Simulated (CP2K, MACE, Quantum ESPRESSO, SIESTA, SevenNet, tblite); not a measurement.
# Counterpoise by hand: twisted 2H-WTe2 bilayer, 38.21° (42 atoms), CP2K double zeta, PBE+D3(BJ)

The cell holds 42 atoms (14 W and 28 Te). Recipe: 2H-WTe2 (a = 3.52 Å) under 2H-WTe2 (a = 3.52 Å), bilayer, commensurate cell of 7 unit cells a layer, twist 38.21 deg; facing planes 3.67 Å apart; 14 Å of vacuum; layers as built, displaced by a Gaussian of 0.01 Å.

Calculated with CP2K 2026.2: PBE+D3(BJ); DZVP-UZH, GTH-PBE potentials, 600 Ry; k-points Γ. All runs use one cell and frozen positions; the face is 75.11 Å².

| run | free energy (eV) |
| --- | --- |
| whole cell | -32198.917 |
| lower part alone | -16098.411 |
| upper part alone | -16098.382 |
| lower part, with the upper part's basis functions | -16098.515 |
| upper part, with the lower part's basis functions | -16098.485 |

**Question.** Find the interaction energy per area with and without counterpoise, and the basis set superposition error of each part.

Worked:

Uncorrected: -32198.917 − (-16098.411) − (-16098.382) = -2.124 eV, or -28.3 meV/Å².

The added functions change the lower part by -16098.515 − (-16098.411) = -0.104 eV and the upper part by -16098.485 − (-16098.382) = -0.103 eV, both downwards, as a larger basis should.

Counterpoise: -32198.917 − (-16098.515) − (-16098.485) = -1.917 eV, or -25.5 meV/Å².

A plane-wave run of the same three cells (Quantum ESPRESSO, PBE+D3(BJ); plane waves, SSSP efficiency, 45/360 Ry; k-points Γ), whose basis doesn't follow the atoms, gives -2.130 eV, or -28.4 meV/Å². The uncorrected value lies 0.1 meV/Å² from it and the corrected one 2.8, on the same side.

Limits: the two programs also differ in potentials, and the geometry isn't a DFT minimum.

Wall times in the study that this comes from, which may hold more runs than are used here (PBE+D3(BJ), Te2W, k-mesh 1×1×1), on shared hosts:

| program | run | atoms | basis | hardware | runs | wall time |
| --- | --- | --- | --- | --- | --- | --- |
| Quantum ESPRESSO's pw.x | SCF | 42 | – | 2 MPI ranks of Arm Neoverse V1 | 1 | 7.2 min |
| Quantum ESPRESSO's pw.x | SCF | 21 | – | 2 MPI ranks of Arm Neoverse V1 | 2 | 5.3 min each |

[Hosts, paths, dates, database ids (printed as entryN), source tags and the programs' standing remarks are cut or masked in the printed files.]

[This study's Quantum ESPRESSO runs used version 7.5.]
